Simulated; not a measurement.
**Band extrema and thermoelectric coefficients of ZnS (2H polytype, cell built by hand)**

Aim: where do the bands of ZnS (2H polytype, cell built by hand) have their extrema, how heavy are electrons and holes, and what Seebeck coefficient follows?

Program: an electronic-structure code. Level of theory: DFT r2SCAN, scalar-relativistic, plane waves, PAW; PAW set soft_1. Results are calculated unless marked as measured.

Most raw output is cut from this account.

## (1) The starting structure

Symmetry: P6_3mc, No. 186, hexagonal system. Conventional cell: a = 3.823 Å, b = 3.823 Å, c = 6.243 Å, α = 90.00°, β = 90.00°, γ = 120.00°. Nearest to Zn lie 4 S at 2.34 Å. S has 4 Zn at 2.34 Å nearest. Farther neighbours and most contacts between anions are not listed.

## (2) A first look on a coarse mesh

A cheap first run: it tells metal from semiconductor and sets the mesh and the occupations of what follows.

Input file input.yaml:

```yaml
crystal:
  lattice:
    - [3.823, 0.0, 0.0]
    - [-1.9115, 3.310815, 0.0]
    - [0.0, 0.0, 6.242933]
  atoms:
    - { symbol: Zn, position: [0.333333, 0.666667, 0.0] }
    - { symbol: Zn, position: [0.666667, 0.333333, 0.5] }
    - { symbol: S, position: [0.333333, 0.666667, 0.375] }
    - { symbol: S, position: [0.666667, 0.333333, 0.875] }
kpoints:
  mp_grid: { grid: [6, 6, 4] }
hamiltonian:
  xc: r2scan
  pseudopotentials: { kind: paw, paw: { folder: soft_1 } }
scf:
  occupations: { method: gaussian, width: 0.1 }
output:
  forces: true
  stress: true
  eigenvalues: true
```

Launch:

```bash
dft run input.yaml --threads 4 --pin off --max-ram 9216MiB --backend cpu --events-out ev --progress --plain --runs-dir out
```

Elapsed: 7.4 s, on 4 threads of Intel Xeon at 2.50GHz (Skylake/Cascade Lake), shared host; peak memory 0.52 GiB; 21 s of CPU time.

This step gave:

```
free energy                         : -8466.8903 eV
pressure                            : -0.5797 GPa
energy per atom                     : -2116.7226 eV
volume per atom                     : 19.75 Å³/atom
VBM k                               : 0, 0, 0
CBM k                               : 0, 0, 0
gap on the ground-state mesh        : 2.748 eV
direct gap on the ground-state mesh : 2.748 eV
```

The cell starts near rest (-0.6 GPa), and the mesh shows a gap of 2.75 eV.

## (3) Relaxing the structure

Gaps and masses hang on the geometry, which is therefore relaxed at this level first.

Changes to input.yaml since step 2:

```diff
@@ -16,3 +16,3 @@
 scf:
-  occupations: { method: gaussian, width: 0.1 }
+  occupations: { method: gaussian, width: 0.02 }
 output:
@@ -21 +21,6 @@
   eigenvalues: true
+relax:
+  adjacent_minimum: "off"
+  f_tol: 0.005
+  max_steps: 80
+  cell: { stress_tol: 0.05 }
```

Wall time 30 s (4 threads); peak memory 0.55 GiB.

Relaxation path:

```
step  energy less that of the first step (eV)  largest force component (eV/Å)  pressure (GPa)  volume (Å³)
   1                                   0.0000                          0.0039           -0.58        79.02
   2                                  -0.0014                          0.0040           -0.23        78.65
   3                                  -0.0016                          0.0017            0.01        78.41
  4*                                  -0.0014                          0.0017            0.00        78.41
```

Relaxation steps marked * repeat the geometry before them on a plane-wave basis chosen anew for their cell, so energy and pressure can jump there.

Forces are held to the 12 operations that the run works with; a distortion that breaks them can't arise in this run.

```
conventional cell, symmetrised  before  after  change
                         a (Å)   3.823  3.807  -0.4 %
                         b (Å)   3.823  3.807  -0.4 %
                         c (Å)   6.243  6.246  +0.0 %
              volume (Å³/atom)   19.75  19.60  -0.8 %
```

This step gave:

```
free energy                         : -8466.8917 eV
pressure                            : 0.004473 GPa
energy per atom                     : -2116.7229 eV
volume per atom                     : 19.60 Å³/atom
gap on the ground-state mesh        : 2.772 eV
direct gap on the ground-state mesh : 2.772 eV
```

The relaxation ends with a largest force component of 0.0017 eV/Å and a pressure of 0.00 GPa.

## (4) Tight relaxation

The runs that follow take small differences, which need a base closer to rest than an ordinary relaxation gives.

Input file input.yaml:

```yaml
crystal:
  lattice:
    - [3.8073978243, 0.0, 0.0]
    - [-1.9036989122, 3.2973032382, 0.0]
    - [0.0, 0.0, 6.2455545653]
  atoms:
    - { symbol: Zn, position: [0.3333333333, 0.6666666667, 0.0003887668] }
    - { symbol: Zn, position: [0.6666666667, 0.3333333333, 0.5003887668] }
    - { symbol: S, position: [0.3333333333, 0.6666666667, 0.3746112332] }
    - { symbol: S, position: [0.6666666667, 0.3333333333, 0.8746112332] }
kpoints:
  mp_grid: { grid: [6, 6, 4] }
hamiltonian:
  xc: r2scan
  pseudopotentials: { kind: paw, paw: { folder: soft_1 } }
scf:
  occupations: { method: fixed }
output:
  forces: true
  stress: true
  eigenvalues: true
  write_density: true
  write_potential: true
  elf: true
  volumetric_format: npy
relax:
  adjacent_minimum: "off"
  f_tol: 0.001
  max_steps: 60
  cell: { stress_tol: 0.01 }
```

It took 35 s on 4 threads; peak memory 0.55 GiB; 75 s of CPU time.

Little changed from the start: no atom moved by 0.005 Å and no cell edge by 0.1 %.

This step gave:

- pressure: -8.21e-5 GPa
- gap on the ground-state mesh: 2.771 eV
- direct gap on the ground-state mesh: 2.771 eV

Valence density in the ac plane at fractional y = 0.333, with atoms of Zn and S within 0.2 Å of it. It is the smooth field of the valence electrons, not physical close to the nuclei.

Values in e/Å³, 22 rows by 14 columns, each cell a mean:
```
 0  0  0  0  0  0  1  1  1  1  1  1  1  0
 0  0  0  0  0  0  1  1  1  1  1  1  1  1
 0  0  0  0  0  0  1  1  1  0  1  1  1  1
 0  0  0  0  0  0  1  1  1  1  1  1  1  0
 0  0  0  0  0  0  0  1  1  1  1  1  1  0
 0  0  0  0  0  0  0  1  1  1  1  1  0  0
 0  0  0  0  0  0  0  0  0  1  0  0  0  0
 0  0  0  0  0  0  0  0  0  1  1  0  0  0
 0  0  0  0  0  0  0  1  1  2  2  1  0  0
 0  0  0  0  0  0  0  2  7 15 10  3  1  0
 0  0  0  0  0  0  1  3 14 34 23  5  1  0
 0  0  0  0  0  0  0  2  8 20 14  4  1  0
 0  0  0  0  0  0  0  1  2  4  3  1  0  0
 0  0  0  0  0  0  0  0  0  1  1  0  0  0
 0  0  0  0  0  0  0  0  0  0  0  0  0  0
 0  0  0  0  0  0  0  0  0  0  0  0  0  0
 0  0  0  0  0  0  0  0  0  0  0  0  0  0
 0  0  0  0  0  0  0  0  0  0  0  0  0  0
 0  0  0  0  0  0  0  0  0  0  0  0  0  0
 0  0  0  0  0  0  0  0  0  0  0  0  0  0
 0  0  0  0  0  0  0  0  0  0  0  0  0  0
 0  0  0  0  0  0  0  1  1  1  1  1  0  0
```
Columns run along a (3.8 Å), rows up along c (6.2 Å). Atoms in or near the plane, at fractional coordinates: Zn at (0.67, 0.50), S at (0.67, 0.87).

Electrostatic potential energy in the ac plane at fractional y = 0.333, with atoms of Zn and S within 0.2 Å of it. With pseudopotentials it is smooth inside the atoms' cores, unlike the true potential.

Values in eV, 22 rows by 14 columns, each cell a mean:
```
  7   6   5   6   6   6   2 -13 -28 -34 -32 -19  -2   5
  7   7   7   7   7   5  -3 -27 -35 -31 -34 -32 -10   3
  8   8   8   8   8   5  -5 -31 -33 -24 -29 -34 -14   2
  9   9   9   9   9   6  -2 -26 -35 -33 -35 -31  -9   4
  9  10  10  10  10   8   4  -9 -23 -29 -27 -15   0   7
 10  10  10  10  10   9   7   3  -2  -6  -4   1   6   9
 10  10  10  10  10   9   8   6   4   3   3   5   7   9
  9  10  10  10  10   9   7   3  -4  -8  -6   0   6   8
  9  10  10  10   9   7   3 -11 -25 -32 -29 -17  -1   6
  8   9  10   9   8   6  -4 -30 -45 -47 -47 -36 -13   3
  7   9   9   9   8   5  -9 -36 -47 -47 -47 -43 -18   1
  7   8   7   7   7   5  -6 -32 -46 -47 -47 -38 -14   2
  7   7   6   6   7   6   1 -18 -34 -40 -38 -24  -5   5
  7   6   5   6   7   7   6   0  -8 -14 -11  -3   5   7
  8   7   6   7   8   8   8   7   5   4   4   6   8   8
  9   8   8   8   9   9   9   9   8   8   8   9   9  10
 10   9   9   9  10  10  10  10  10  10  10  10  10  10
 10   9   9   9  10  10  10  10  10  10  10  10  10  10
  9   9   8   8   9  10  10  10  10  10  10  10  10  10
  8   7   7   7   8   9   9  10   9   9   9  10  10   9
  7   6   6   6   7   8   8   7   6   5   6   7   8   8
  7   6   5   5   6   7   6   2  -3  -8  -6   0   6   7
```
Columns run along a (3.8 Å; values clipped at the 3rd and 97th percentile), rows up along c (6.2 Å). Atoms in or near the plane, at fractional coordinates: Zn at (0.67, 0.50), S at (0.67, 0.87).

ELF in the ac plane at fractional y = 0.333, with atoms of Zn and S within 0.2 Å of it. It is the smooth field of the valence electrons, not physical close to the nuclei.

Ten even steps from '_' (0.00) to '@' (0.88), each cell a mean:
```
==......--**@@@@%%**##@@@@%%
++::....==##@@%%==..::##@@@@
**::..::==%%@@##::____++@@@@
++::....==##@@%%==::--##@@%%
==..__..--**%%@@@@%%%%@@@@##
::______::++##@@@@@@@@@@%%**
..________::==++********++--
__________....::::::::::::..
..................____......
::------::......________....
--++**++==::..__________....
++######**--..__________..::
**%%%%%%##==::..______....--
##%%%%%%##++--..........::==
**########++--..........::==
++**##****==::............--
--==++++==::..____________..
..::--::::..________________
..........______......______
............::--======--::..
..........--++##########**--
::......::==##@@@@%%@@@@%%**
```
Columns run along a (3.8 Å), rows up along c (6.2 Å). Atoms in or near the plane, at fractional coordinates: Zn at (0.67, 0.50), S at (0.67, 0.87).

## (5) Band mesh and path

Transport needs the bands over the whole zone. They are solved at fixed density on 18×18×8 points, with empty bands.

Input file input.yaml:

```yaml
crystal:
  lattice:
    - [3.8073452691, 0.0, 0.0]
    - [-1.9036726346, 3.297257724, 0.0]
    - [0.0, 0.0, 6.2460941096]
  atoms:
    - { symbol: Zn, position: [0.3333333333, 0.6666666667, 0.0003777266] }
    - { symbol: Zn, position: [0.6666666667, 0.3333333333, 0.5003777266] }
    - { symbol: S, position: [0.3333333333, 0.6666666667, 0.3746222734] }
    - { symbol: S, position: [0.6666666667, 0.3333333333, 0.8746222734] }
kpoints:
  mp_grid: { grid: [6, 6, 4] }
  band_path:
    path:
      - [[0.0, 0.0, 0.0], [0.5, 0.0, 0.0], [0.33333333, 0.33333333, 0.0], [0.0, 0.0, 0.0], [0.0, 0.0, 0.5], [0.5, 0.0, 0.5], [0.33333333, 0.33333333, 0.5], [0.0, 0.0, 0.5]]
      - [[0.5, 0.0, 0.5], [0.5, 0.0, 0.0]]
      - [[0.33333333, 0.33333333, 0.5], [0.33333333, 0.33333333, 0.0]]
    npoints: 8
hamiltonian:
  xc: r2scan
  pseudopotentials: { kind: paw, paw: { folder: soft_1 } }
scf:
  occupations: { method: gaussian, width: 0.01 }
  n_extra_bands: 10
output:
  eigenvalues: true
  boltztrap: { nscf_kmesh: [18, 18, 8] }
checkpoint:
  read: start.run
  write: ck
  compress: false
  write_wavefunctions: false
  write_every: 100000
```

Run time: 36 s. Hardware: 4 threads; peak memory 0.65 GiB.

The electronic bands at the labelled points (eV, zero at the Fermi level of the run; v1 is the highest filled band, c1 the lowest empty one):

```
    point     v4     v3     v2     v1    c1    c2    c3    c4
        Γ  -2.31  -1.47  -1.39  -1.39  1.39  2.22  5.38  5.38
  halfway  -3.59  -3.07  -2.04  -1.85  3.06  3.15  4.94  5.62
        M  -4.74  -3.70  -3.11  -2.30  2.65  3.37  4.05  5.95
  halfway  -4.79  -4.16  -3.27  -2.95  3.56  3.90  4.30  6.15
        K  -5.35  -3.77  -3.77  -3.53  3.15  5.06  5.06  6.86
  halfway  -4.12  -3.42  -2.26  -2.19  3.55  4.11  4.66  4.83
        Γ  -2.31  -1.47  -1.39  -1.39  1.39  2.22  5.38  5.38
  halfway  -2.18  -2.18  -1.53  -1.53  2.26  2.38  5.34  5.47
        A  -1.87  -1.87  -1.87  -1.87  2.71  2.71  5.84  5.84
  halfway  -3.13  -3.13  -2.50  -2.50  3.34  3.34  4.88  4.88
        L  -3.07  -3.07  -3.05  -3.05  2.57  2.57  4.25  4.25
  halfway  -3.89  -3.89  -2.86  -2.86  3.20  3.20  4.90  4.90
        H  -4.52  -4.52  -2.79  -2.79  3.59  3.59  5.30  5.30
  halfway  -3.15  -3.15  -2.91  -2.91  3.76  3.76  4.96  4.96
        A  -1.87  -1.87  -1.87  -1.87  2.71  2.71  5.84  5.84
jump to L  -3.07  -3.07  -3.05  -3.05  2.57  2.57  4.25  4.25
  halfway  -4.08  -3.51  -2.84  -2.53  2.50  2.79  4.75  5.03
        M  -4.74  -3.70  -3.11  -2.30  2.65  3.37  4.05  5.95
jump to H  -4.52  -4.52  -2.79  -2.79  3.59  3.59  5.30  5.30
  halfway  -5.11  -3.85  -3.26  -3.26  3.79  4.32  4.32  6.59
        K  -5.35  -3.77  -3.77  -3.53  3.15  5.06  5.06  6.86
```

On this path the gap is direct, 2.77 eV, with the valence top at Γ and the conduction bottom at Γ.

## (6) Locating the extrema

An extremum need not lie on a mesh point. Small steps around each candidate give slope and curvature, and a Newton step moves towards the true extremum.

input.yaml, the sections that differ from step 5:

```yaml
kpoints:
  mp_grid: { grid: [6, 6, 4] }
output:
  eigenvalues: true
  eigenstates:
    kpoints:
      - [0.0, -0.5, 0.375]
      - [0.032075015, -0.516037507, 0.375]
      - [0.0, -0.472222222, 0.375]
      - [0.0, -0.5, 0.427620277]
      - [0.022680461, -0.491698375, 0.375]
      - [0.022680461, -0.530982085, 0.375]
      - [0.022680461, -0.51134023, 0.412208155]
      - [0.022680461, -0.51134023, 0.337791845]
      - [0.0, -0.480358145, 0.412208155]
      - [0.0, -0.480358145, 0.337791845]
      - [-0.032075015, -0.483962493, 0.375]
      - [0.0, -0.527777778, 0.375]
      - [0.0, -0.5, 0.322379723]
      - [-0.022680461, -0.508301625, 0.375]
      - [-0.022680461, -0.469017915, 0.375]
      - [-0.022680461, -0.48865977, 0.337791845]
      - [-0.022680461, -0.48865977, 0.412208155]
      - [0.0, -0.519641855, 0.337791845]
      - [0.0, -0.519641855, 0.412208155]
# crystal, hamiltonian, scf, checkpoint: as in step 5
```

The job ended after 9.5 s (4 threads; peak memory 0.5 GiB; 24 s of CPU time).

## (7) Locating the extrema

input.yaml, the sections that differ from step 6:

```yaml
output:
  eigenvalues: true
  eigenstates:
    kpoints:
      - [0.0, -0.5, 0.359166243]
      - [0.010691672, -0.505345836, 0.359166243]
      - [0.0, -0.490740741, 0.359166243]
      - [0.0, -0.5, 0.376706335]
      - [0.007560154, -0.497232792, 0.359166243]
      - [0.007560154, -0.510327362, 0.359166243]
      - [0.007560154, -0.503780077, 0.371568961]
      - [0.007560154, -0.503780077, 0.346763524]
      - [0.0, -0.493452715, 0.371568961]
      - [0.0, -0.493452715, 0.346763524]
      - [-0.010691672, -0.494654164, 0.359166243]
      - [0.0, -0.509259259, 0.359166243]
      - [0.0, -0.5, 0.34162615]
      - [-0.007560154, -0.502767208, 0.359166243]
      - [-0.007560154, -0.489672638, 0.359166243]
      - [-0.007560154, -0.496219923, 0.346763524]
      - [-0.007560154, -0.496219923, 0.371568961]
      - [0.0, -0.506547285, 0.346763524]
      - [0.0, -0.506547285, 0.371568961]
# crystal, kpoints, hamiltonian, scf, checkpoint: as in step 6
```

Elapsed: 11 s, on 4 threads; peak memory 0.5 GiB.

## (8) Effective masses

Central differences along 13 directions give the curvature at each extremum. Two step lengths are used, which the caption names.

input.yaml, the sections that differ from step 7:

```yaml
output:
  eigenvalues: true
  eigenstates:
    kpoints:
      - [0.0, 0.0, 0.0]
      - [0.004847663, -0.002423831, 0.0]
      - [0.0, 0.004198199, 0.0]
      - [0.0, 0.0, 0.007952774]
      - [0.003427815, 0.001254667, 0.0]
      - [0.003427815, -0.004682482, 0.0]
      - [0.003427815, -0.001713908, 0.00562346]
      - [0.003427815, -0.001713908, -0.00562346]
      [... 151 more points cut here ...]
# crystal, kpoints, hamiltonian, scf, checkpoint: as in step 7
```

It took 27 s on 4 threads; peak memory 0.62 GiB.

Numbers from this step:

```yaml
gap: 2.772 eV
least_direct_gap_at_the_extrema: 2.772 eV
```

Principal masses from central differences at 0.008 and 0.03 1/Å; none where several bands meet, where no mass tensor could be fitted or where the gap at the point is too small for a parabola. Band extrema:

```
      band          point  k1    k2      k3  valleys in the zone  degeneracy  E - E_VBM (eV)  direct gap there (eV)  m1 (m_e)  m2 (m_e)  m3 (m_e)  DOS mass of one valley (m_e)  conductivity mass (m_e)  non-parabolicity (1/eV)
conduction              Γ   0     0       0                    1           1           2.772                  2.772     0.178     0.206     0.206                         0.196                    0.196                        -
conduction  (0,-0.5,0.36)   0  -0.5  0.3592                    6           1           3.741                    5.1     0.307     0.314      1.78                         0.556                    0.429                        -
   valence              Γ   0     0       0                    1           2               0                  2.772         -         -         -                             -                        -                        -
```

Cartesian directions of the cell. Directional masses, by row:

```
      band          point  branch from the edge  offset from the edge (eV)  m along 100 (m_e)  m along 010 (m_e)  m along 001 (m_e)  m along 110 (m_e)  m along 101 (m_e)  m along 011 (m_e)  m along 111 (m_e)
conduction              Γ                     1                          0              0.206              0.206              0.178              0.206              0.191              0.191              0.196
conduction  (0,-0.5,0.36)                     1                          0              0.314               1.78              0.307              0.535              0.311              0.524              0.429
   valence              Γ                     1                          0               1.56               1.57               1.55               1.56               1.55               1.56               1.56
   valence              Γ                     2                          0              0.196              0.196               1.55              0.196              0.349              0.349              0.277
   valence              Γ                     3                     0.0846               1.38               1.38              0.162               1.38               0.29               0.29              0.393
```

The refined gap is 2.772 eV, within a few meV of the value on the ground-state mesh.

(Part 1 of 2 ends here.)

[Launcher and loader lines and one remark on files are left out of these logs.]

[Logs are printed without paths, hosts, clocks, repeated set-up lines and the standing remarks that a program may print on its own settings, such as how far it seeks lower states.]

[Hosts, paths, dates, database ids (printed as entryN), source tags and the programs' standing remarks are cut or masked in the printed files.]
